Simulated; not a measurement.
## Pd wire along [110], 14 atoms a period: bands by functional and under strain

Aim: is the Pd wire along [110], 14 atoms a period a metal or a semiconductor?

Calculated with an electronic-structure code; DFT PBE, plane waves, PAW; relaxation of a wire's period, in the first sound run; inputs show where later runs differ.

## Step 1: Starting point

The cell holds 14 atoms: 14 Pd. Cell: a = 14.680 Å, b = 15.158 Å, c = 2.786 Å, α = 90.0°, β = 90.0°, γ = 90.0°. Vacuum lies along a and b. The structure's axis is c.

## Step 2: The relaxed wire

Band widths follow the bond lengths, so the wire is relaxed first. The atoms and the third cell vector are free; the box across stays fixed as vacuum. Moments are seeded so that a magnetic state can form if it lies lower. A Fermi-Dirac smearing is set since the result may be a metal. The pressure printed is a third of the stress's trace over the whole box, vacuum included; only the stress along the axis is relaxed.

input.yaml reads:

```yaml
crystal:
  lattice:
    - [14.68, 0.0, 0.0]
    - [0.0, 15.158, 0.0]
    - [0.0, 0.0, 2.7860007179]
  atoms:
    - { symbol: Pd, position: [0.365803815, 0.683797453, 0.0], spin: 0.48 }
    - { symbol: Pd, position: [0.365803815, 0.500000071, 0.0], spin: 0.48 }
    - { symbol: Pd, position: [0.634196185, 0.683797453, 0.0], spin: 0.48 }
    - { symbol: Pd, position: [0.634196185, 0.500000071, 0.0], spin: 0.48 }
    - { symbol: Pd, position: [0.231607629, 0.40810138, 0.5], spin: 0.48 }
    - { symbol: Pd, position: [0.231607629, 0.591898762, 0.5], spin: 0.48 }
    - { symbol: Pd, position: [0.5, 0.224303998, 0.5], spin: 0.48 }
    - { symbol: Pd, position: [0.5, 0.40810138, 0.5], spin: 0.48 }
    - { symbol: Pd, position: [0.5, 0.591898762, 0.5], spin: 0.48 }
    - { symbol: Pd, position: [0.5, 0.775696144, 0.5], spin: 0.48 }
    - { symbol: Pd, position: [0.768392371, 0.40810138, 0.5], spin: 0.48 }
    - { symbol: Pd, position: [0.768392371, 0.591898762, 0.5], spin: 0.48 }
    - { symbol: Pd, position: [0.365803815, 0.316202689, 0.0], spin: 0.48 }
    - { symbol: Pd, position: [0.634196185, 0.316202689, 0.0], spin: 0.48 }
magnetization:
  spin_polarized: true
kpoints:
  mp_grid: { grid: [1, 1, 29] }
scf:
  occupations: { method: fermi_dirac, width: 0.05 }
hamiltonian:
  xc: pbe
relax:
  cell: { fix: [a, b, alpha, beta, gamma] }
  max_steps: 60
```

The run is started by

```
$ dft run input.yaml --threads 4 --pin off --max-ram 16384MiB --backend cpu --events-out ev --progress --plain --runs-dir out
```

Numbers of over 12 decimals in the logs are rounded to 6 here.

Output:

```text
Engine: dft, aarch64-unknown-linux-gnu
Pseudopotentials: kind: paw
Pseudopotential: Pd, paw, valence charge 18, recommended cutoff 420 eV (normal), Pd.paw
Functional definition: PBE
  parameter kappa = 0.804
  parameter beta = 0.066725
  exchange = pbe_x(kappa = kappa, mu = beta*pi^2/3)
  correlation = pbe_c(beta = beta)
Crystal: 14 atoms, lattice volume = 619.939 Å³
Basis set: ecut = 420 eV, 12115 PW (Γ), exchange–correlation on 200×216×40 points (8 copies of the dense FFT grid, shifted against one another)
Bands: 156, of which v1, the nominal top of the filled ones, is band 126 counted from 1 (125 counted from 0)
Symmetry: 8 space group operations
Space group: Pmmm (ITA 47), of the structure as read, at distance tolerance 8.5e-5 Å
Magnetic group: BNS 47.249 (UNI 347), of the structure as read, at distance tolerance 8.5e-5 Å
k-points: 15 of 29
Non-local potential: Pd, projectors of the file, l = 0: 2, l = 1: 2, l = 2: 2, l = 3: 1
PAW form: soft (Blöchl's): semilocal exchange-correlation on the pseudo side does not see the compensation charge
PAW one-centre angular grid: Pd, 590 points (default); XC on 64 Gauss nodes
Initial density: superposition of atomic densities (neutral atoms: chi_scale 0, normalization atom)
Starting moments: Σ|m| = 6.72 μB on 14 of 14 sites
Initial wavefunctions: pseudopotential atomic-orbital guess
Functional: x = pbe(κ = 0.804, μ = 0.219515), c = pbe(β = 0.066725)
SCF iter   1: F=—  HF=-97624.588426 eV  |F-HF|=—  |Δ(HF+E_count)|=         —  Δρ=5.26e-2 (↑5.26e-2 ↓4.26e-2)  dr2=7.36e1  dr2_m=3.68e-1  M=4.309 μB ∫|m|=4.467 μB  β_m=0.30  ethr=3.10e-3  ⟨swp⟩=6.5  Hψ=18465  notcnv=0  defer=150
preconditioner: auto → LDOS  [metal: Δε(μ)=0.003 eV  Ē_g=5.808 eV  σ=0.050 eV  W_gap=0.01  n_scr=114 (ndim 8)  ℏωp=17.6 eV  f_vac=0.582  D(μ)=30.49/eV (n_scr^D=292)]
spin=Collinear: LDOS preconditioning applied to the charge; magnetization (m = ρ↑ − ρ↓) channel mixes plain (no charge-response kernel on spin).
SCF iter   2: F=—  HF=-97614.050326 eV  |F-HF|=—  |Δ(HF+E_count)|=    1.05e1  Δρ=2.36e-2 (↑2.36e-2 ↓2.14e-2)  dr2=2.53e1  dr2_m=1.73e-1  M=4.558 μB ∫|m|=4.720 μB  β_m=0.30  ethr=3.10e-3  ⟨swp⟩=2.7  Hψ=9165  notcnv=0  defer=473
SCF iter   3: F=—  HF=-97611.753765 eV  |F-HF|=—  |Δ(HF+E_count)|=    2.30e0  Δρ=1.22e-2 (↑7.86e-3 ↓1.22e-2)  dr2=8.22e0  dr2_m=9.17e-2  M=4.743 μB ∫|m|=4.914 μB  β_m=0.30  ethr=3.10e-3  ⟨swp⟩=2.0  Hψ=7470  notcnv=0  defer=504
SCF iter   4: F=—  HF=-97611.537026 eV  |F-HF|=—  |Δ(HF+E_count)|=   2.17e-1  Δρ=6.32e-3 (↑4.34e-3 ↓6.32e-3)  dr2=1.84e0  dr2_m=4.10e-2  M=4.801 μB ∫|m|=4.991 μB  β_m=0.30  ethr=3.10e-3  ⟨swp⟩=2.1  Hψ=4786  notcnv=0  defer=519
SCF iter   5: F=—  HF=-97611.540198 eV  |F-HF|=—  |Δ(HF+E_count)|=   3.17e-3  Δρ=4.05e-3 (↑4.05e-3 ↓3.50e-3)  dr2=3.96e-1  dr2_m=2.05e-2  M=4.764 μB ∫|m|=4.967 μB  β_m=0.30  ethr=7.31e-4  ⟨swp⟩=2.0  Hψ=4402  notcnv=0  defer=526
SCF iter   6: F=—  HF=-97611.518088 eV  |F-HF|=—  |Δ(HF+E_count)|=   2.21e-2  Δρ=2.12e-3 (↑2.12e-3 ↓1.64e-3)  dr2=4.49e-2  dr2_m=1.25e-2  M=4.699 μB ∫|m|=4.917 μB  β_m=0.30  ethr=1.57e-4  ⟨swp⟩=2.0  Hψ=4548  notcnv=0  defer=534
SCF iter   7: F=—  HF=-97611.522303 eV  |F-HF|=—  |Δ(HF+E_count)|=   4.21e-3  Δρ=1.29e-3 (↑1.22e-3 ↓1.29e-3)  dr2=1.44e-2  dr2_m=7.23e-3  M=4.680 μB ∫|m|=4.907 μB  β_m=0.30  ethr=1.78e-5  ⟨swp⟩=2.0  Hψ=6044  notcnv=0  defer=537
Mixer restart at iter 7: flushing history
spin-set hold released at iteration 7 (site moments contracting): the magnetisation degrees of freedom join the quasi-Newton model from the next iteration; the mixer history was flushed
SCF iter   8: F=—  HF=-97611.525010 eV  |F-HF|=—  |Δ(HF+E_count)|=   2.71e-3  Δρ=1.01e-3 (↑9.20e-4 ↓1.01e-3)  dr2=1.01e-2  dr2_m=4.17e-3  M=4.670 μB ∫|m|=4.903 μB  β_m=0.65  ethr=5.70e-6  ⟨swp⟩=1.5  Hψ=4739  notcnv=0  defer=537
SCF iter   9: F=—  HF=-97611.528575 eV  |F-HF|=—  |Δ(HF+E_count)|=   3.57e-3  Δρ=1.89e-4 (↑1.89e-4 ↓1.55e-4)  dr2=1.15e-3  dr2_m=8.07e-5  M=4.634 μB ∫|m|=4.887 μB  β_m=0.63  ethr=4.03e-6  ⟨swp⟩=2.2  Hψ=6644  notcnv=0  defer=537
SCF iter  10: F=—  HF=-97611.528569 eV  |F-HF|=—  |Δ(HF+E_count)|=   6.03e-6  Δρ=1.23e-4 (↑1.23e-4 ↓1.07e-4)  dr2=2.71e-4  dr2_m=4.50e-5  M=4.631 μB ∫|m|=4.885 μB  β_m=0.80  ethr=4.58e-7  ⟨swp⟩=1.9  Hψ=5317  notcnv=0  defer=537
SCF iter  11: F=—  HF=-97611.528609 eV  |F-HF|=—  |Δ(HF+E_count)|=   3.98e-5  Δρ=6.32e-5 (↑4.05e-5 ↓6.32e-5)  dr2=8.08e-5  dr2_m=8.23e-6  M=4.629 μB ∫|m|=4.883 μB  β_m=0.76  ethr=1.07e-7  ⟨swp⟩=2.1  Hψ=6148  notcnv=0  defer=537
SCF iter  12: F=—  HF=-97611.527371 eV  |F-HF|=—  |Δ(HF+E_count)|=   1.24e-3  Δρ=3.45e-5 (↑3.05e-5 ↓3.45e-5)  dr2=5.06e-5  dr2_m=2.11e-6  M=4.628 μB ∫|m|=4.881 μB  β_m=0.68  ethr=3.21e-8  ⟨swp⟩=2.0  Hψ=6465  notcnv=0  defer=537
SCF iter  13: F=—  HF=-97611.527369 eV  |F-HF|=—  |Δ(HF+E_count)|=   2.76e-6  Δρ=1.98e-5 (↑1.14e-5 ↓1.98e-5)  dr2=1.35e-5  dr2_m=5.29e-7  M=4.626 μB ∫|m|=4.879 μB  β_m=0.66  ethr=2.01e-8  ⟨swp⟩=2.1  Hψ=5515  notcnv=0  defer=537
SCF iter  14: F=—  HF=-97611.527369 eV  |F-HF|=—  |Δ(HF+E_count)|=   7.26e-8  Δρ=7.06e-6 (↑6.09e-6 ↓7.06e-6)  dr2=1.44e-6  dr2_m=1.02e-7  M=4.625 μB ∫|m|=4.878 μB  β_m=0.62  ethr=5.36e-9  ⟨swp⟩=2.0  Hψ=5431  notcnv=0  defer=537
SCF iter  15: F=—  HF=-97611.527369 eV  |F-HF|=—  |Δ(HF+E_count)|=   2.43e-8  Δρ=3.60e-6 (↑3.60e-6 ↓3.21e-6)  dr2=1.53e-7  dr2_m=5.32e-8  M=4.625 μB ∫|m|=4.877 μB  β_m=0.65  ethr=5.73e-10  ⟨swp⟩=2.0  Hψ=6230  notcnv=0  defer=537
SCF iter  16: F=—  HF=-97611.527369 eV  |F-HF|=—  |Δ(HF+E_count)|=   2.54e-8  Δρ=2.40e-6 (↑2.26e-6 ↓2.40e-6)  dr2=3.22e-8  dr2_m=2.63e-8  M=4.624 μB ∫|m|=4.877 μB  β_m=0.67  ethr=3.97e-11  ⟨swp⟩=4.0  Hψ=14496  notcnv=0
SCF iter  17: F=—  HF=-97611.527369 eV  |F-HF|=—  |Δ(HF+E_count)|=   1.07e-8  Δρ=1.63e-6 (↑1.63e-6 ↓1.25e-6)  dr2=1.12e-8  dr2_m=1.07e-8  M=4.624 μB ∫|m|=4.876 μB  β_m=0.83  ethr=1.28e-11  ⟨swp⟩=4.0  Hψ=12443  notcnv=0
SCF iter  18: F=—  HF=-97611.527369 eV  |F-HF|=—  |Δ(HF+E_count)|=   9.95e-9  Δρ=1.08e-6 (↑1.08e-6 ↓8.76e-7)  dr2=6.07e-9  dr2_m=4.13e-9  M=4.623 μB ∫|m|=4.876 μB  β_m=0.86  ethr=4.45e-12  ⟨swp⟩=3.0  Hψ=10654  notcnv=0
SCF iter  19: F=-97611.527369 eV  HF=-97611.527369 eV  |F-HF|=2.18e-9  |Δ(HF+E_count)|=   3.09e-9  Δρ=4.71e-7 (↑4.27e-7 ↓4.71e-7)  dr2=2.89e-9  dr2_m=7.04e-10  M=4.623 μB ∫|m|=4.875 μB  ethr=2.41e-12  ⟨swp⟩=3.0  Hψ=10589  notcnv=0
SCF 1 converged in 19 iterations: F = -97611.527369 eV  dr2 = 2.89e-9
  greatest PAW one-centre occupation: 0.999 electrons in one spin orbital (limit 2), on the Pd atom at site 9 (counted from 0), in its partial waves of l = 0
[...]
Initial wavefunctions: pseudopotential atomic-orbital guess (no wavefunctions were taken with the density)
iter 1 solved again at ethr=4.92e-7 eV; its pass at ethr=3.10e-3 eV (dr2=1.24e-3 eV) is discarded
SCF iter   1: F=—  HF=-97611.818625 eV  |F-HF|=—  |Δ(HF+E_count)|=         —  Δρ=4.26e-5 (↑4.26e-5 ↓4.02e-5)  dr2=7.28e-6  dr2_m=2.57e-8  M=2.775 μB ∫|m|=2.912 μB  β_m=0.30  ethr=4.92e-7  ⟨swp⟩=4.8  Hψ=35879  notcnv=0
preconditioner: auto → LDOS  [metal: Δε(μ)=0.001 eV  Ē_g=6.873 eV  σ=0.050 eV  W_gap=0.01  n_scr=98 (ndim 8)  ℏωp=17.9 eV  f_vac=0.572  D(μ)=29.55/eV (n_scr^D=276)]
spin=Collinear: LDOS preconditioning applied to the charge; magnetization (m = ρ↑ − ρ↓) channel mixes plain (no charge-response kernel on spin).
SCF iter   2: F=—  HF=-97611.818699 eV  |F-HF|=—  |Δ(HF+E_count)|=   7.39e-5  Δρ=2.78e-5 (↑2.78e-5 ↓2.55e-5)  dr2=2.75e-6  dr2_m=1.57e-8  M=2.775 μB ∫|m|=2.912 μB  β_m=0.51  ethr=2.89e-9  ⟨swp⟩=2.1  Hψ=8396  notcnv=0
SCF iter   3: F=—  HF=-97611.818701 eV  |F-HF|=—  |Δ(HF+E_count)|=   2.12e-6  Δρ=6.13e-6 (↑6.13e-6 ↓5.59e-6)  dr2=1.98e-7  dr2_m=6.94e-9  M=2.776 μB ∫|m|=2.912 μB  β_m=0.54  ethr=1.09e-9  ⟨swp⟩=2.9  Hψ=9326  notcnv=0
SCF iter   4: F=—  HF=-97611.818701 eV  |F-HF|=—  |Δ(HF+E_count)|=   2.40e-7  Δρ=1.77e-6 (↑1.49e-6 ↓1.77e-6)  dr2=1.89e-8  dr2_m=2.30e-9  M=2.776 μB ∫|m|=2.913 μB  β_m=0.55  ethr=7.84e-11  ⟨swp⟩=2.2  Hψ=8145  notcnv=0
SCF iter   5: F=—  HF=-97611.818701 eV  |F-HF|=—  |Δ(HF+E_count)|=   2.44e-8  Δρ=7.22e-7 (↑6.90e-7 ↓7.22e-7)  dr2=4.26e-9  dr2_m=1.26e-9  M=2.776 μB ∫|m|=2.913 μB  β_m=0.63  ethr=7.50e-12  ⟨swp⟩=3.1  Hψ=8613  notcnv=0
SCF iter   6: F=—  HF=-97611.818701 eV  |F-HF|=—  |Δ(HF+E_count)|=  2.62e-10  Δρ=4.08e-7 (↑3.97e-7 ↓4.08e-7)  dr2=4.76e-10  dr2_m=7.54e-10  M=2.776 μB ∫|m|=2.913 μB  β_m=0.81  ethr=1.69e-12  ⟨swp⟩=2.2  Hψ=6784  notcnv=0
SCF iter   7: F=—  HF=-97611.818701 eV  |F-HF|=—  |Δ(HF+E_count)|=  9.60e-10  Δρ=3.04e-7 (↑2.46e-7 ↓3.04e-7)  dr2=2.28e-10  dr2_m=3.90e-10  M=2.776 μB ∫|m|=2.913 μB  β_m=0.91  ethr=1.00e-12  ⟨swp⟩=4.5  Hψ=14723  notcnv=0
SCF iter   8: F=—  HF=-97611.818701 eV  |F-HF|=—  |Δ(HF+E_count)|=  2.62e-10  Δρ=2.39e-7 (↑2.16e-7 ↓2.39e-7)  dr2=3.34e-10  dr2_m=2.54e-10  M=2.776 μB ∫|m|=2.913 μB  β_m=0.95  ethr=1.00e-12  ⟨swp⟩=4.0  Hψ=14540  notcnv=0
SCF iter   9: F=—  HF=-97611.818701 eV  |F-HF|=—  |Δ(HF+E_count)|=  2.62e-10  Δρ=1.92e-7 (↑1.92e-7 ↓1.52e-7)  dr2=1.43e-10  dr2_m=1.35e-10  M=2.776 μB ∫|m|=2.913 μB  β_m=0.98  ethr=1.00e-12  ⟨swp⟩=3.1  Hψ=16039  notcnv=0
SCF iter  10: F=—  HF=-97611.818701 eV  |F-HF|=—  |Δ(HF+E_count)|=  1.60e-10  Δρ=1.37e-7 (↑1.08e-7 ↓1.37e-7)  dr2=3.20e-10  dr2_m=4.07e-11  M=2.776 μB ∫|m|=2.913 μB  β_m=0.85  ethr=1.00e-12  ⟨swp⟩=4.0  Hψ=14419  notcnv=0
SCF iter  11: F=-97611.818701 eV  HF=-97611.818701 eV  |F-HF|=1.16e-10  |Δ(HF+E_count)|=  4.37e-11  Δρ=7.94e-8 (↑5.29e-8 ↓7.94e-8)  dr2=1.00e-10  dr2_m=7.55e-12  M=2.776 μB ∫|m|=2.913 μB  ethr=1.00e-12  ⟨swp⟩=3.0  Hψ=15040  notcnv=0
SCF 7 converged in 11 iterations: F = -97611.818701 eV  dr2 = 1.00e-10
relax step   7: F+E_penalty+E_count = -97611.81870146 eV  Δ(F+E_penalty+E_count) = +4.287e-3 eV  max|allowed force component| = 5.008e-3 eV/Å  Δτ_max = 0.0000 Å  P = -0.018 GPa  Ω = 599.352 Å³  fix = [a, b, alpha, beta, gamma]  reactions: a -0.027, b -0.039 GPa  stress off target by 1.26e-2 GPa on what of the cell is left free  SCF on the basis re-selected at this cell (its energy is not comparable with the rows above)  (11 SCF iters)
basis re-selected at this cell: Δ(F+E_penalty+E_count) = +4.287e-3 eV, ΔP = +0.009 GPa vs the last step (what re-selecting the basis moved, of the pressure what is left beyond the Pulay correction that the steps carried, after the strain that the cell walked since its last selection, with what the two solves' SCF thresholds leave and, on support functions, any second-order correction that the steps lacked; it is no m [...]
SCF converged after 11 iterations
Magnetization: 2.7764 μB (127.3882 up, 124.6118 down)
Absolute magnetization: 2.9132 μB (∫|ρ↑−ρ↓|, with the PAW one-centre terms)
Spin contamination: 0.0248 ħ² per cell (⟨S²⟩ above its minimum at these occupations)
Per-site moments (μB) at R_I (Å): [(0.159497, 1.111061), (0.280966, 1.111061), (0.159497, 1.111061), (0.280966, 1.111061), (0.167282, 1.111061), (0.167282, 1.111061), (0.167314, 1.109439), (0.282664, 1.109439), (0.282664, 1.109439), (0.167314, 1.109439), (0.167282, 1.111061), (0.167282, 1.111061), (0.159497, 1.111061), (0.159497, 1.111061)]
Free energy (F): -97611.818701 eV
Harris-Foulkes:  -97611.818701 eV  (|F-HF|=1.16e-10)
Internal energy: -97611.574102 eV  (E = F + TS)
E sigma→0 (E₀):  -97611.696402 eV
Entropy (-TS):   -0.244599 eV (-17.471 meV/atom)
Fermi energy:    3.558787 eV
--- Per-component energies (eV) ---
  E_band       = -5906.771835
  E_kinetic    = 7192.234559
  E_local      = -182236.543545  (includes V_loc(G=0)·N_el)
  E_nonlocal   = 3050.386370
  E_hartree    = 86828.638376
  E_xc         = -2349.639453
  E_vxc        = -2945.686915  (∫ρ·V_xc dr)
  E_paw        = -52511.090753  (= ΣΔE_a)
  E_vpaw       = -4624.444489  (= ΣTr[D̂ρ^β])
  E_aug_tail   = 0.003041  (compensation charges beyond the density's cutoff)
  E_ewald      = 42414.437303
  E_smearing   = -0.244599  (= −TS)
  E_closure    = 0.000000  (closes the sum)
  Σ components = -97611.818701   (vs F -97611.818701, Δ=0.00e0)
--- Forces (eV/Å), atoms counted from 1 ---
  atom   1  Pd     0.00323070    -0.00320055     0.00000000
  atom   2  Pd     0.00500795     0.00000000     0.00000000
  atom   3  Pd    -0.00323070    -0.00320055    -0.00000000
  atom   4  Pd    -0.00500795    -0.00000000    -0.00000000
  atom   5  Pd    -0.00258508     0.00048991    -0.00000000
  atom   6  Pd    -0.00258508    -0.00048991    -0.00000000
  atom   7  Pd     0.00000000    -0.00113357     0.00000000
  atom   8  Pd    -0.00000000     0.00343121    -0.00000000
  atom   9  Pd     0.00000000    -0.00343121     0.00000000
  atom  10  Pd    -0.00000000     0.00113357    -0.00000000
  atom  11  Pd     0.00258508     0.00048991     0.00000000
  atom  12  Pd     0.00258508    -0.00048991     0.00000000
  atom  13  Pd     0.00323070     0.00320055     0.00000000
  atom  14  Pd    -0.00323070     0.00320055    -0.00000000
  max |Σ_I F_I| component: 4.34e-19 eV/Å
--- Stress (GPa, compression-positive) ---
       -0.027414       0.000000      -0.000000
        0.000000      -0.039123       0.000000
       -0.000000       0.000000       0.012580
  P = ⅓ Tr σ = -0.0180 GPa (-0.180 kbar)
--- Relaxed structure (6 steps of the walk, 6 accepted, 1 SCFs on fresh bases) ---
  F+E_penalty+E_count = -97611.81870146 eV   max|allowed force component| = 5.008e-3 eV/Å   (the final SCF, on the basis selected at the relaxed cell)
  cell:  # Å, volume = 599.3518 Å³
    - [14.68, 0, 0]
    - [0, 15.158, 0]
    - [0, 0, 2.693481]
  atoms:
    - { symbol: Pd, position: [0.361360, 0.685238, 4.351049953659145e-19] }
    - { symbol: Pd, position: [0.366043, 0.500000071, 0] }
    - { symbol: Pd, position: [0.638640, 0.685238, 4.351049953659141e-19] }
    - { symbol: Pd, position: [0.633957, 0.500000071, 0] }
    - { symbol: Pd, position: [0.232675, 0.409994, 0.500000] }
    - { symbol: Pd, position: [0.232675, 0.590007, 0.500000] }
    - { symbol: Pd, position: [0.500000, 0.231918, 0.500000] }
    - { symbol: Pd, position: [0.500000, 0.409352, 0.500000] }
    - { symbol: Pd, position: [0.500000, 0.590648, 0.500000] }
    - { symbol: Pd, position: [0.500000, 0.768082, 0.500000] }
    - { symbol: Pd, position: [0.767325, 0.409994, 0.500000] }
    - { symbol: Pd, position: [0.767325, 0.590007, 0.500000] }
    - { symbol: Pd, position: [0.361360, 0.314762, -4.351049953659139e-19] }
    - { symbol: Pd, position: [0.638640, 0.314762, -4.351049953659145e-19] }
```

It took 11 min on 4 threads of Arm Neoverse V1, shared host; peak memory 3 GiB; 44 min of CPU time.

Relaxation path:

```tsv
step	energy less that of the first step (eV)	largest force component (eV/Å)	pressure (GPa)	volume (Å³)
1	0.0000	0.4463	-1.94	619.94
2	-0.1263	0.4887	2.10	596.02
3	-0.2881	0.0494	-0.22	603.26
4	-0.2932	0.0143	-0.05	601.01
5	-0.2955	0.0148	-0.02	599.41
6	-0.2956	0.0051	-0.03	599.35
7*	-0.2913	0.0050	-0.02	599.35
```

Relaxation steps marked * repeat the geometry before them on a plane-wave basis chosen anew for their cell, so energy and pressure can jump there.

The run keeps the 8 symmetry operations that it works with, so distortions that break them were not tested.

```tsv
cell as run	before	after	change
c (Å)	2.786	2.693	-3.3 %
```

The atoms that moved most (Å, along periodic axes as changes of fractional coordinates times the final cell, across vacuum about the mean position):

```tsv
atom	dx	dy	dz	length
Pd10	0.000	-0.115	0.000	0.115
Pd7	0.000	0.115	0.000	0.115
Pd3	0.065	0.022	0.000	0.069
Pd14	0.065	-0.022	0.000	0.069
Pd1	-0.065	0.022	0.000	0.069
Pd13	-0.065	-0.022	0.000	0.069
Pd12	-0.016	-0.029	0.000	0.033
Pd11	-0.016	0.029	0.000	0.033
```

The relaxed structure:

```cif
data_structure
_symmetry_space_group_name_H-M 'P 1'
_symmetry_Int_Tables_number 1
_cell_length_a 14.6800
_cell_length_b 15.1580
_cell_length_c 2.6935
_cell_angle_alpha 90.000
_cell_angle_beta 90.000
_cell_angle_gamma 90.000
_cell_volume 599.35
loop_
_atom_site_label
_atom_site_type_symbol
_atom_site_fract_x
_atom_site_fract_y
_atom_site_fract_z
_atom_site_occupancy
Pd1 Pd 0.36136 0.68524 0.00000 1
Pd2 Pd 0.36604 0.50000 0.00000 1
Pd3 Pd 0.63864 0.68524 0.00000 1
Pd4 Pd 0.63396 0.50000 0.00000 1
Pd5 Pd 0.23268 0.40999 0.50000 1
Pd6 Pd 0.23268 0.59001 0.50000 1
Pd7 Pd 0.50000 0.23192 0.50000 1
Pd8 Pd 0.50000 0.40935 0.50000 1
Pd9 Pd 0.50000 0.59065 0.50000 1
Pd10 Pd 0.50000 0.76808 0.50000 1
Pd11 Pd 0.76732 0.40999 0.50000 1
Pd12 Pd 0.76732 0.59001 0.50000 1
Pd13 Pd 0.36136 0.31476 0.00000 1
Pd14 Pd 0.63864 0.31476 0.00000 1
```

This step gave:

* energy at zero smearing: -97611.6964 eV
* total moment: 2.776 μB
* absolute moment: 2.913 μB
* cell length along the wire: 2.693 Å

Site moment by atom:

```tsv
atom	site moment (μB)
Pd1	0.159
Pd2	0.281
Pd3	0.159
Pd4	0.281
Pd5	0.167
Pd6	0.167
Pd7	0.167
Pd8	0.283
Pd9	0.283
Pd10	0.167
Pd11	0.167
Pd12	0.167
Pd13	0.159
Pd14	0.159
```

The cell's length comes to 2.693 Å with an absolute moment of 2.91 μB a cell.

(Continued in part 2 of 4.)

[Logs are printed without paths, hosts, clocks, repeated set-up lines and the standing remarks that a program may print on its own settings, such as how far it seeks lower states.]

[Hosts, paths, dates, database ids (printed as entryN), source tags and the programs' standing remarks are cut or masked in the printed files.]
